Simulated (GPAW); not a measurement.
Computed results, one entry a study.

## Work function of 1T-BiSCl monolayer at several levels

The cell holds 3 atoms: 1 Cl, 1 Bi and 1 S. Cell: a = 4.063 Å, b = 4.063 Å, c = 19.186 Å, α = 90.0°, β = 90.0°, γ = 120.0°. Vacuum lies along c.

```yaml
method: GPAW, PAW setups; slab in vacuum (and 2 further levels or steps)
program: GPAW 26.7.0
settings_of_one_run: mode pw, cutoff 400 eV, PBE, k mesh (9, 9), fermi-dirac smearing, smearing width 0.05 eV, nbands 160, dipole on, probe 5.8 Å, vac 8 Å
cost: 10 runs, 16 min in all on 1 thread of Arm Neoverse V1, shared host (the runs of this entry)
notes: The levels nearest the Fermi level on the mesh lie 1.78 eV apart, so the slab is gapped there: the smearing puts the Fermi level inside the gap, and from either face the ionisation energy is the work function plus 0.95 eV. Both are Kohn-Sham levels on the mesh, and semilocal gaps are too small, so the affinity tends to come out too large and the ionisation energy too small. Work functions of a gapped slab move with the place of the Fermi level in the gap; over the runs without a planted fault the highest filled level on the mesh lies 6.59 (lcao) to 7.09 eV (vdW-DF2) under the upper vacuum level. The relaxation of atoms and cell ran in a fully periodic cell without the dipole layer, so the atoms of this polar layer felt a small spurious field. The layer’s cell and atoms come from the relaxation; spin-orbit coupling and temperature are left out.
work_function_upper_and_lower_face_fermi_level_placed_in_the_gap_by_the_smearing: 5.771 and 6.057 eV
ionisation_energy_from_the_upper_face_highest_filled_level_on_the_mesh: 6.72 eV
electron_affinity_from_the_upper_face_lowest_empty_kohn_sham_level_on_the_mesh: 4.94 eV
dipole_along_the_normal: 0.0226 e Å
```

With plane waves and PBE the ionisation energy from the upper face is 6.72 eV and the Kohn-Sham electron affinity 4.94 eV. The two faces differ by 0.29 eV, the step that the slab's dipole makes (e p/(ε0 A) gives 0.29 eV), so the dipole layer is needed.

[Logs are printed without paths, hosts, clocks, repeated set-up lines and the standing remarks that a program may print on its own settings, such as how far it seeks lower states.]

[Hosts, paths, dates, database ids (printed as entryN), source tags and the programs' standing remarks are cut or masked in the printed files.]
